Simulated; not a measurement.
# Calculated records

```xyz
2
Lattice="3.289 0.000 0.000 0.000 3.289 0.000 0.000 0.000 3.289" Properties=species:S:1:pos:R:3 pbc="T T T" subject="AlAs (model cell, started as CsCl type): phonons and vibrational spectra" method="DFT PBE, scalar-relativistic, plane waves, PAW; PAW set soft_1" program="unnamed code" settings_of_one_run="cutoff 420 eV, 12×12×12 k-mesh, 4×4×4 q-mesh, Methfessel-Paxton occupations, smearing width 0.2 eV, PAW set soft 1" cost="5 runs, 2.2 min in all on 4 threads of Intel Xeon Platinum 8488C (Sapphire Rapids), shared host (the runs of this entry)" notes="The structure was built from a prototype and need not be the compound’s stable phase. The program’s warnings: vibrations at or below zero. With no gap, or one that is small against the smearing, the frequencies hang on the k mesh and the smearing, most of all near Kohn anomalies. The starting cell was built on a prototype and not taken from a measurement, so the phase need not exist. These are harmonic frequencies at zero temperature: anharmonic shifts, linewidths and thermal expansion are left out." space_group_after_relaxation_within_0p01_a="Pm-3m" volume_per_atom="17.8 Å³" electronic_character="no gap on this mesh" highest_optical_mode_at_the_zone_centre_no_lo_to_term="121 cm⁻¹" lowest_optical_zone_centre_mode="121 cm⁻¹" lowest_mode_on_the_q_mesh_acoustic_modes_at_gamma_apart="-159 cm⁻¹" highest_frequency_on_the_path_or_at_a_solved_wavevector="187 cm⁻¹" imaginary_modes_on_the_4x4x4_q_mesh="yes"
Al    0.000    0.000    0.000
As    1.644    1.644    1.644
```

[Logs are printed without paths, hosts, clocks, repeated set-up lines and the standing remarks that a program may print on its own settings, such as how far it seeks lower states.]

[Hosts, paths, dates, database ids (printed as entryN), source tags and the programs' standing remarks are cut or masked in the printed files.]
